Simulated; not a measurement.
# Slab bands of 3 layers of Bi on Ag(111), part 2 of 3

Wanted: the bands of 3 layers of Bi on Ag(111), and its levels against the vacuum.

Plane-wave DFT, PBE, built-in PAW (the session's first sound run).

So far, work function, upper face (eV): step 2 (relaxation) 3.96.

### 3. Bands and layer weights

Projections on the atoms tell how each level spreads over the atomic layers. In a slab this thin or layered, weight on the outer layers doesn't make a level a surface state.

Contents of input.yaml:

```yaml
crystal:
  lattice:
    - [2.8920667351, 0.0, 0.0]
    - [1.4460333675, 2.504603262, 0.0]
    - [0.0, 0.0, 41.6136260099]
  atoms:
    - { symbol: Ag, position: [0.6666666667, 0.6666666667, 0.2138367697] }
    - { symbol: Ag, position: [0.0, 0.0, 0.2718820585] }
    - { symbol: Ag, position: [0.3333333333, 0.3333333333, 0.3297651879] }
    - { symbol: Ag, position: [0.6666666667, 0.6666666667, 0.3865101253] }
    - { symbol: Ag, position: [0.0, 0.0, 0.4432550626] }
    - { symbol: Ag, position: [0.3333333333, 0.3333333333, 0.5] }
    - { symbol: Ag, position: [0.6666666667, 0.6666666667, 0.5582116427] }
    - { symbol: Ag, position: [0.0, 0.0, 0.6162055109] }
    - { symbol: Bi, position: [0.3333333333, 0.3333333333, 0.6837118033] }
    - { symbol: Bi, position: [0.6666666667, 0.6666666667, 0.7718517861] }
    - { symbol: Bi, position: [0.0, 0.0, 0.8615610735] }
kpoints:
  mp_grid: { grid: [18, 18, 1] }
  band_path:
    path: [[0, 0, 0], [0.5, 0, 0], [0.66666667, 0.33333333, 0], [0, 0, 0]]
    npoints: 24
hamiltonian:
  xc: pbe
scf:
  occupations: { method: fermi_dirac, width: 0.05 }
  convergence: { dr2_threshold: 1.0e-09 }
efield:
  axis: 3
  dipole_correction: true
  ramp_position: 0.97
  ramp_width: 0.06
output:
  fatbands: true
  dos: { projected: true, e_range: [-8, 5] }
  write_potential: true
  write_density: true
  volumetric_format: npy
  elf: true
```

The run is started by

```console
$ dft run input.yaml --threads 4 --pin off --max-ram 12288MiB --backend cpu --events-out ev --progress --plain --runs-dir out
```

Numbers of over 12 decimals in the logs are rounded to 6 here.

The log of the run:

```text
[...]
Crystal: 11 atoms, lattice volume = 301.427 Å³
Basis set: ecut = 420 eV, 5887 PW (Γ)
Bands: 119, of which v1, the nominal top of the filled ones, is band 99 counted from 1 (98 counted from 0)
Symmetry: 6 space group operations
[...]
k-points: 37 of 324 (time reversal used)
[...]
SCF iter   1: F=—  HF=-97909.324170 eV  |F-HF|=—  |Δ(HF+E_count)|=         —  Δρ=2.49e-3  dr2=1.53e0  ethr=1.77e-3  p=0.038 e·Å  D=2.28e-2 V/Å  ΔV_dip=-0.95 eV  dr2_dipole=1.24e0  V_vac-E_F(+/−)=3.77/4.74 eV  ⟨swp⟩=6.7  Hψ=17435  notcnv=0  defer=232
[...]
SCF iter  10: F=-97909.310885 eV  HF=-97909.310885 eV  |F-HF|=1.60e-10  |Δ(HF+E_count)|=   1.06e-9  Δρ=2.40e-7  dr2=1.71e-10  ethr=1.00e-12  p=0.020 e·Å  D=1.17e-2 V/Å  ΔV_dip=-0.49 eV  dr2_dipole=2.28e-11  V_vac-E_F(+/−)=3.96/4.45 eV  ⟨swp⟩=13.6  Hψ=18422  notcnv=0
[...]
SCF 1 converged in 10 iterations: F = -97909.310885 eV  dr2 = 1.71e-10
[...]
NSCF: frozen V_eff on 73 k-points
efield: sawtooth ramp at fractional position 0.9700 (kept from the solve that this one continues, or follows in the run), width 0.0600; the density the first Hamiltonian is built on has a dipole p = 0.020 e·Å; the dipole correction subtracts the counter field D = 1.17e-2 V/Å, which shifts the + side's vacuum level by -0.49 eV against the − side's; the planar-averaged density in the ramp window peaks in size at 3.0e-4 e/Å³
[...]
SCF converged after 10 iterations
Free energy (F): -97909.310885 eV
[...]
Internal energy: -97909.285747 eV  (E = F + TS)
E sigma→0 (E₀):  -97909.298316 eV
Entropy (-TS):   -0.025138 eV (-2.285 meV/atom)
Fermi energy:    10.505416 eV
Dipole field:    D = 0.011727 V/Å  (p = 0.019535 e·Å, saw-weighted, corrected)
Work function:   Φ+ = 3.9627 eV (in doubt: plateau slope 3.1e-2 eV/Å)   Φ− = 4.4544 eV
[...]
--- Band table (eV; the first three rows and the last of 37) ---
  k-point 0: bands = [... 95 lower, 7.3920, 7.5077, 7.5077, 7.8698, 9.0092, 10.3109, 11.7752, 13.3828, ... 16 higher]
  k-point 1: bands = [... 95 lower, 7.3945, 7.5114, 7.5328, 8.1712, 9.2437, 10.4925, 11.8698, 13.4533, ... 16 higher]
  k-point 2: bands = [... 95 lower, 7.5090, 7.5215, 7.9308, 8.6745, 9.7447, 10.9678, 12.1522, 13.6638, ... 16 higher]
  k-point 36: bands = [... 95 lower, 7.4705, 11.7795, 11.9453, 12.1759, 13.7366, 13.7442, 13.7770, 13.9485, ... 16 higher]
```

Wall time 3 min (4 threads of Arm Neoverse V1, shared host); peak memory 2.2 GiB.

The column dr2 measures how far the density is from self-consistency, as an energy; F and HF (Harris–Foulkes) agree once it is small.

This step gave:

```yaml
energy_at_zero_smearing: -97909.2983 eV
work_function_upper_face: 3.963 eV
work_function_lower_face: 4.454 eV
dipole_along_the_normal: 0.01954 e·Å
step_between_the_vacuum_levels: -0.4917 eV
```

The density of states has structure finer than the step of the table below, so its rows give means over 0.25 eV, whole bins alone (the curve runs from -8 to 2 eV). Peaks (eV: height): -5.820: 30.7, -4.510: 42.7, -4.250: 31.9, -3.960: 30.5, -3.700: 32.7, -3.210: 30.9, -3.050: 36.8.

The density of states by energy, zero at the Fermi level; means over each step:

| energy (eV) | density of states (states/eV a cell) |
| --- | --- |
| -7.75 | 0.00130 |
| -7.50 | 0.242 |
| -7.25 | 0.471 |
| -7.00 | 0.774 |
| -6.75 | 1.26 |
| -6.50 | 2.11 |
| -6.25 | 6.99 |
| -6.00 | 18.0 |
| -5.75 | 26.9 |
| -5.50 | 23.1 |
| -5.25 | 20.6 |
| -5.00 | 22.8 |
| -4.75 | 25.3 |
| -4.50 | 32.4 |
| -4.25 | 25.0 |
| -4.00 | 25.5 |
| -3.75 | 27.5 |
| -3.50 | 24.8 |
| -3.25 | 26.0 |
| -3.00 | 28.9 |
| -2.75 | 9.63 |
| -2.50 | 3.56 |
| -2.25 | 3.01 |
| -2.00 | 3.24 |
| -1.75 | 3.02 |
| -1.50 | 3.57 |
| -1.25 | 4.18 |
| -1.00 | 3.69 |
| -0.75 | 3.74 |
| -0.50 | 3.54 |
| -0.25 | 4.27 |
| 0.00 | 3.58 |
| 0.25 | 3.87 |
| 0.50 | 4.25 |
| 0.75 | 4.31 |
| 1.00 | 3.71 |
| 1.25 | 3.52 |
| 1.50 | 4.10 |
| 1.75 | 4.49 |

Projected DOS per atom over height of the atomic layer and energy from the Fermi level. Layers: Ag Ag Ag Ag Ag Ag Ag Ag Bi Bi Bi from below.

Values in states/eV, 22 rows by 11 columns, each cell a mean:
```
0.15 0.16 0.15 0.13 0.12 0.13 0.16 0.21 0.55 0.46 0.41
0.17 0.18 0.14 0.14 0.15 0.14 0.16 0.17 0.40 0.52 0.48
0.21 0.19 0.17 0.17 0.18 0.18 0.14 0.16 0.47 0.64 0.70
0.24 0.21 0.18 0.19 0.16 0.17 0.19 0.18 0.56 0.60 0.63
0.24 0.21 0.20 0.18 0.18 0.18 0.18 0.18 0.51 0.55 0.60
0.24 0.21 0.21 0.20 0.22 0.20 0.19 0.21 0.48 0.55 0.57
0.26 0.23 0.21 0.21 0.22 0.21 0.23 0.21 0.60 0.51 0.58
0.23 0.21 0.21 0.23 0.20 0.23 0.21 0.25 0.59 0.63 0.55
0.23 0.19 0.18 0.18 0.20 0.19 0.20 0.24 0.45 0.47 0.49
0.23 0.22 0.24 0.23 0.23 0.23 0.23 0.24 0.36 0.44 0.46
1.68 1.66 1.86 1.72 1.82 1.66 1.23 0.57 0.41 0.51 0.50
4.05 3.41 2.94 2.96 3.00 3.27 3.54 2.43 0.37 0.42 0.44
4.11 2.60 3.13 2.87 2.96 2.83 3.31 3.39 0.38 0.38 0.38
3.78 2.82 2.77 2.76 2.66 2.93 2.70 3.53 0.38 0.43 0.43
3.28 3.55 3.62 3.61 3.67 3.64 3.55 3.70 0.43 0.52 0.57
2.46 2.47 2.55 2.52 2.45 2.56 2.38 3.10 0.50 0.33 0.30
2.51 3.42 2.48 2.45 2.49 2.55 3.00 3.31 0.54 0.39 0.34
0.69 2.36 2.81 3.10 2.97 2.73 2.52 1.99 0.39 0.26 0.19
0.08 0.29 0.38 0.56 0.51 0.39 0.30 0.26 0.32 0.25 0.22
0.03 0.11 0.11 0.11 0.12 0.10 0.11 0.12 0.21 0.03 0.01
0.01 0.04 0.06 0.07 0.07 0.06 0.05 0.03 0.01 0.00 0.00
0.00 0.00 0.00 0.01 0.01 0.01 0.00 0.00 0.00 0.00 0.00
```
Columns: height of the atomic layer (Å) from 8.90 to 35.9 (not evenly spaced); rows upwards: energy from the Fermi level (eV) from -7.96 to 1.95.

Shares of the projected weight; 11 atomic layers. Electronic bands along the path, in eV, zero at the Fermi level:

| point | band 96 | band 97 | band 98 | band 99 | band 100 | band 101 | band 102 | band 103 |
| --- | --- | --- | --- | --- | --- | --- | --- | --- |
| Γ | -3.11 | -3.00 | -3.00 | -2.64 | -1.50 | -0.19 | 1.27 | 2.88 |
| halfway | -2.47 | -1.83 | -1.23 | -0.35 | 0.77 | 0.84 | 1.13 | 1.45 |
| M | -0.09 | 0.30 | 0.67 | 0.80 | 1.03 | 1.27 | 1.46 | 1.60 |
| halfway | 0.35 | 0.47 | 0.73 | 1.14 | 1.28 | 1.37 | 1.58 | 1.82 |
| K | -3.03 | 1.27 | 1.44 | 1.67 | 3.23 | 3.24 | 3.27 | 3.44 |
| halfway | -1.91 | -1.28 | -0.68 | 0.21 | 0.47 | 0.65 | 0.82 | 1.35 |
| Γ | -3.11 | -3.00 | -3.00 | -2.64 | -1.50 | -0.19 | 1.27 | 2.88 |

Of the projections kept (top two layers, bottom two layers, interior), the largest for each band there; the rest of the weight can lie on other orbitals:

| point | band 96 | band 97 | band 98 | band 99 | band 100 | band 101 | band 102 | band 103 |
| --- | --- | --- | --- | --- | --- | --- | --- | --- |
| Γ | interior 0.53 | interior 0.76 | interior 0.76 | interior 0.57 | interior 0.61 | interior 0.51 | interior 0.97 | interior 0.81 |
| M | top two layers 0.75 | interior 0.80 | interior 0.53 | top two layers 0.72 | interior 0.74 | interior 0.70 | interior 0.73 | bottom two layers 0.63 |
| K | interior 0.72 | interior 0.99 | top two layers 0.99 | top two layers 1.00 | interior 0.82 | interior 0.92 | interior 0.99 | interior 0.59 |
| Γ | interior 0.53 | interior 0.76 | interior 0.76 | interior 0.57 | interior 0.61 | interior 0.51 | interior 0.97 | interior 0.81 |

Surface states, by row:

| point | level (eV from the Fermi level) | share on the top two layers | share on the bottom two layers |
| --- | --- | --- | --- |
| K | 1.44 | 0.9914 | 0 |
| K | 1.671 | 0.9995 | 0 |
| M | -2.674 | 0 | 0.9891 |
| M | -0.1893 | 0.8578 | 0.04987 |
| M | -0.0926 | 0.7533 | 0.02133 |
| M | 0.8016 | 0.7193 | 0.03175 |

Electrostatic potential energy in the ca plane at fractional y = 0.000, with atoms of Ag and Bi within 0.2 Å of it. With pseudopotentials it is smooth inside the atoms' cores, unlike the true potential.

Ten even steps from '0' (-22 eV) to '9' (13 eV), each cell a mean:
```
05999999999999983000279988889999998888999996
47998889999889996211589876678999998667899997
89986568997657998767899864357999986435799998
99975358986446899989999851036899985203689999
99985468997547999888999862147899986214789999
68987789998778997534799875568999987556899998
16999999999999984000379987788999998778899997
05899999999999983000169988889999999888999996
```
Columns run along c (16.0 Å, from fractional 0.46 to 0.84 of the cell; values clipped at the 3rd and 97th percentile), rows up along a (2.9 Å). Atoms in or near the plane, at fractional coordinates: Ag at (0.62, 0.00).

ELF in the ca plane at fractional y = 0.000, with atoms of Ag and Bi within 0.2 Å of it. It is the smooth field of the valence electrons, not physical close to the nuclei.

Ten even steps from '0' (0.07) to '9' (0.83), each cell a mean:
```
62111111111111114787521122322100022332210145
31111111111111112455311233333200133333321135
11112221111221111222112344444310244444431023
11113331112332111111112344444411344444442012
11112321112332111111112344444311344444441013
21111211111221111343211334444210234444431124
52111111111111113676411223332100123333210145
63111111111111114798521122221000012222210255
```
Columns run along c (16.0 Å, from fractional 0.46 to 0.84 of the cell), rows up along a (2.9 Å). Atoms in or near the plane, at fractional coordinates: Ag at (0.62, 0.00).

Valence density in the ca plane at fractional y = 0.000, with atoms of Ag and Bi within 0.2 Å of it. It is the smooth field of the valence electrons, not physical close to the nuclei.

Ten steps, logarithmic in the rise over the least value, from '0' (0 e/Å³) to '9' (19 e/Å³), each cell a mean:
```
73111100000111125898621011110000001111000012
42111211001111113576310112221000001222100001
21113321112332111232110123321000012333100001
10123432112443100111000124432100012343210000
11123431112332111121100123432100012343210000
31112221011221112454210122321000012232100001
63111110001111114787521011211000001121100002
74100100000010125899621011110000001111000012
```
Columns run along c (16.0 Å, from fractional 0.46 to 0.84 of the cell), rows up along a (2.9 Å). Atoms in or near the plane, at fractional coordinates: Ag at (0.62, 0.00).

The work function of the upper face is 3.96 eV. The program marks this work function as in doubt.

### 4. With spin-orbit coupling

This step: plane-wave DFT, PBE, fully relativistic PAW with spin-orbit coupling.

Heavy atoms split their bands by spin-orbit coupling, so the bands are run again with fully relativistic files.

input.yaml, the sections that differ from step 3:

```yaml
hamiltonian:
  xc: pbe
  pseudopotentials: { kind: paw_fr }
magnetization:
  noncollinear: true
  spin_orbit: true
scf:
  occupations: { method: fermi_dirac, width: 0.05 }
  convergence: { dr2_threshold: 1.0e-08 }
output:
  fatbands: true
  write_potential: true
  write_density: true
  volumetric_format: npy
kpoints:
  mp_grid: { grid: [18, 18, 1] }
  band_path:
    path: [[0, 0, 0], [0.5, 0, 0], [0.66666667, 0.33333333, 0], [0, 0, 0]]
    npoints: 14
# crystal, efield: as in step 3
```

The log of the run:

```text
[...]
non-collinear run that drives no moment, with spin-orbit: no starting moment large enough to seed its density (crystal.atoms[].spin), no starting occupations that ask for one, no magnetisation constraint and no magnetic field, so the semilocal B_xc is pinned to zero
Crystal: 11 atoms, lattice volume = 301.427 Å³
Basis set: ecut = 420 eV, 5887 PW (Γ)
Bands: 238, of which v1, the nominal top of the filled ones, is band 197 counted from 1 (196 counted from 0)
Symmetry: 6 space group operations + 6 with time reversal
[...]
k-points: 37 of 324 (time reversal used)
Projection manifold: j_resolved (fully-relativistic pseudo-atomic orbitals)
[...]
SCF iter   1: F=—  HF=-98055.722896 eV  |F-HF|=—  |Δ(HF+E_count)|=         —  Δρ=4.66e-2  dr2=1.01e1  dr2_m=0.00e0 (ungated)  ethr=3.10e-3  |M|=0.00e0 ∫|m|=0.00e0 μB  |m|>n=0.0e0 m-floor=0.0e0 τ_xc=0.0e0  β_m=1.00  p=0.000 e·Å  D=2.81e-4 V/Å  ΔV_dip=-0.01 eV  dr2_dipole=3.68e0  V_vac-E_F(+/−)=4.71/4.73 eV  ⟨swp⟩=8.8  Hψ=44964  notcnv=0  defer=711
[...]
spin=Noncollinear: LDOS preconditioning applied to the charge; magnetization (m_x, m_y, m_z) channels mix plain (no charge-response kernel on spin).
SCF iter   2: F=—  HF=-98057.125195 eV  |F-HF|=—  |Δ(HF+E_count)|=    1.40e0  Δρ=6.62e-2  dr2=1.16e1  dr2_m=0.00e0 (ungated)  ethr=3.10e-3  |M|=0.00e0 ∫|m|=0.00e0 μB  |m|>n=0.0e0 m-floor=0.0e0 τ_xc=0.0e0  β_m=0.55  p=0.029 e·Å  D=1.71e-2 V/Å  ΔV_dip=-0.71 eV  dr2_dipole=3.79e-1  V_vac-E_F(+/−)=3.84/4.56 eV  ⟨swp⟩=2.4  Hψ=18172  notcnv=0  defer=1120
[...]
SCF iter  12: F=-98053.816581 eV  HF=-98053.816581 eV  |F-HF|=3.78e-10  |Δ(HF+E_count)|=   1.38e-9  Δρ=5.56e-7  dr2=8.61e-10  dr2_m=0.00e0 (ungated)  ethr=5.08e-12  |M|=0.00e0 ∫|m|=0.00e0 μB  |m|>n=0.0e0 m-floor=0.0e0 τ_xc=0.0e0  p=0.027 e·Å  D=1.60e-2 V/Å  ΔV_dip=-0.67 eV  dr2_dipole=5.53e-11  V_vac-E_F(+/−)=3.80/4.47 eV  ⟨swp⟩=14.2  Hψ=36352  notcnv=0
[...]
SCF 1 converged in 12 iterations: F = -98053.816581 eV  dr2 = 8.61e-10
[...]
SCF converged after 12 iterations
Magnetization: |M| = 0.0000 μB,  M = (+0.0000, +0.0000, +0.0000) μB
Absolute magnetization: 0.0000 μB (∫|m|)
  site 0: m = (+0.0000, +0.0000, +0.0000) μB, |m| = 0.0000 μB  (R = 1.19 Å)
  site 1: m = (+0.0000, +0.0000, +0.0000) μB, |m| = 0.0000 μB  (R = 1.19 Å)
  site 2: m = (+0.0000, +0.0000, +0.0000) μB, |m| = 0.0000 μB  (R = 1.19 Å)
  site 3: m = (+0.0000, +0.0000, +0.0000) μB, |m| = 0.0000 μB  (R = 1.19 Å)
  site 4: m = (+0.0000, +0.0000, +0.0000) μB, |m| = 0.0000 μB  (R = 1.19 Å)
  site 5: m = (+0.0000, +0.0000, +0.0000) μB, |m| = 0.0000 μB  (R = 1.19 Å)
  site 6: m = (+0.0000, +0.0000, +0.0000) μB, |m| = 0.0000 μB  (R = 1.19 Å)
  site 7: m = (+0.0000, +0.0000, +0.0000) μB, |m| = 0.0000 μB  (R = 1.19 Å)
  site 8: m = (+0.0000, +0.0000, +0.0000) μB, |m| = 0.0000 μB  (R = 1.19 Å)
  site 9: m = (+0.0000, +0.0000, +0.0000) μB, |m| = 0.0000 μB  (R = 1.19 Å)
  site 10: m = (+0.0000, +0.0000, +0.0000) μB, |m| = 0.0000 μB  (R = 1.19 Å)
Free energy (F): -98053.816581 eV
[...]
Internal energy: -98053.789955 eV  (E = F + TS)
E sigma→0 (E₀):  -98053.803268 eV
Entropy (-TS):   -0.026627 eV (-2.421 meV/atom)
Fermi energy:    10.487750 eV
Dipole field:    D = 0.015977 V/Å  (p = 0.026614 e·Å, saw-weighted, corrected)
Work function:   Φ+ = 3.8050 eV (in doubt: plateau slope 2.8e-2 eV/Å)   Φ− = 4.4732 eV
[...]
--- Band table (eV; the first three rows and the last of 37) ---
  k-point 0: bands = [... 193 lower, 7.5243, 7.6336, 7.6336, 7.8525, 7.8525, 8.9928, 8.9928, 10.2988, ... 37 higher]
  k-point 1: bands = [... 193 lower, 7.5403, 7.5742, 7.5744, 8.1601, 8.1607, 9.2254, 9.2317, 10.4721, ... 37 higher]
  k-point 2: bands = [... 193 lower, 7.5470, 7.9037, 7.9103, 8.6566, 8.6593, 9.7236, 9.7318, 10.9457, ... 37 higher]
  k-point 36: bands = [... 193 lower, 11.8867, 12.0497, 12.0503, 12.2755, 12.3018, 13.7238, 13.7254, 13.7327, ... 37 higher]
```

Elapsed: 21 min, on 4 threads; peak memory 7.8 GiB.

Numbers from this step:

```yaml
energy_at_zero_smearing: -98053.8033 eV
work_function_upper_face: 3.805 eV
work_function_lower_face: 4.473 eV
dipole_along_the_normal: 0.02661 e·Å
step_between_the_vacuum_levels: -0.6682 eV
```

Shares of the projected weight; 11 atomic layers. Electronic bands along the path, in eV, zero at the Fermi level:

| point | band 195 | band 196 | band 197 | band 198 | band 199 | band 200 | band 201 | band 202 |
| --- | --- | --- | --- | --- | --- | --- | --- | --- |
| Γ | -2.85 | -2.85 | -2.64 | -2.64 | -1.49 | -1.49 | -0.19 | -0.19 |
| halfway | -1.35 | -1.33 | -0.43 | -0.42 | 0.55 | 0.66 | 0.83 | 0.84 |
| M | 0.61 | 0.61 | 0.74 | 0.74 | 1.03 | 1.03 | 1.27 | 1.27 |
| halfway | 1.07 | 1.12 | 1.15 | 1.18 | 1.36 | 1.36 | 1.57 | 1.57 |
| K | 1.56 | 1.56 | 1.79 | 1.81 | 3.24 | 3.24 | 3.25 | 3.25 |
| halfway | -0.89 | -0.85 | -0.06 | 0.00 | 0.36 | 0.38 | 0.55 | 0.61 |
| Γ | -2.85 | -2.85 | -2.64 | -2.64 | -1.49 | -1.49 | -0.19 | -0.19 |

Of the projections kept (top two layers, bottom two layers, interior), the largest for each band there; the rest of the weight can lie on other orbitals:

| point | band 195 | band 196 | band 197 | band 198 | band 199 | band 200 | band 201 | band 202 |
| --- | --- | --- | --- | --- | --- | --- | --- | --- |
| Γ | interior 0.75 | interior 0.75 | interior 0.59 | interior 0.59 | interior 0.62 | interior 0.62 | interior 0.51 | interior 0.51 |
| M | top two layers 0.82 | top two layers 0.82 | interior 0.61 | interior 0.61 | interior 0.77 | interior 0.77 | interior 0.72 | interior 0.72 |
| K | top two layers 0.99 | top two layers 0.99 | top two layers 1.00 | top two layers 1.00 | interior 0.83 | interior 0.82 | interior 0.91 | interior 0.92 |
| Γ | interior 0.75 | interior 0.75 | interior 0.59 | interior 0.59 | interior 0.62 | interior 0.62 | interior 0.51 | interior 0.51 |

Surface states, by row:

| point | level (eV from the Fermi level) | share on the top two layers | share on the bottom two layers |
| --- | --- | --- | --- |
| K | 1.562 | 0.988 | 0 |
| K | 1.562 | 0.9903 | 0 |
| K | 1.788 | 0.9995 | 0 |
| K | 1.814 | 0.9994 | 0 |
| M | -0.2261 | 0.9168 | 0.01231 |
| M | -0.2261 | 0.9168 | 0.01231 |
| M | 0.6067 | 0.8171 | 0.01615 |
| M | 0.6067 | 0.8171 | 0.01615 |

The work function of the upper face is 3.80 eV. The program marks this work function as in doubt.

(Part 2 of 3 ends here.)

[Logs are printed without paths, hosts, clocks, repeated set-up lines and the standing remarks that a program may print on its own settings, such as how far it seeks lower states.]

[Hosts, paths, dates, database ids (printed as entryN), source tags and the programs' standing remarks are cut or masked in the printed files.]

[Maps of the electrostatic potential energy from the program leave out the sawtooth potential of an applied field or a dipole correction, so their vacuum need not be flat; planar profiles and work functions include it.]

[The density of states shown here was stored with 400 of the rows of the run's finer table, so its peaks can read low, often by over a quarter, or be missed, and its means over a window can be off by a tenth or more.]
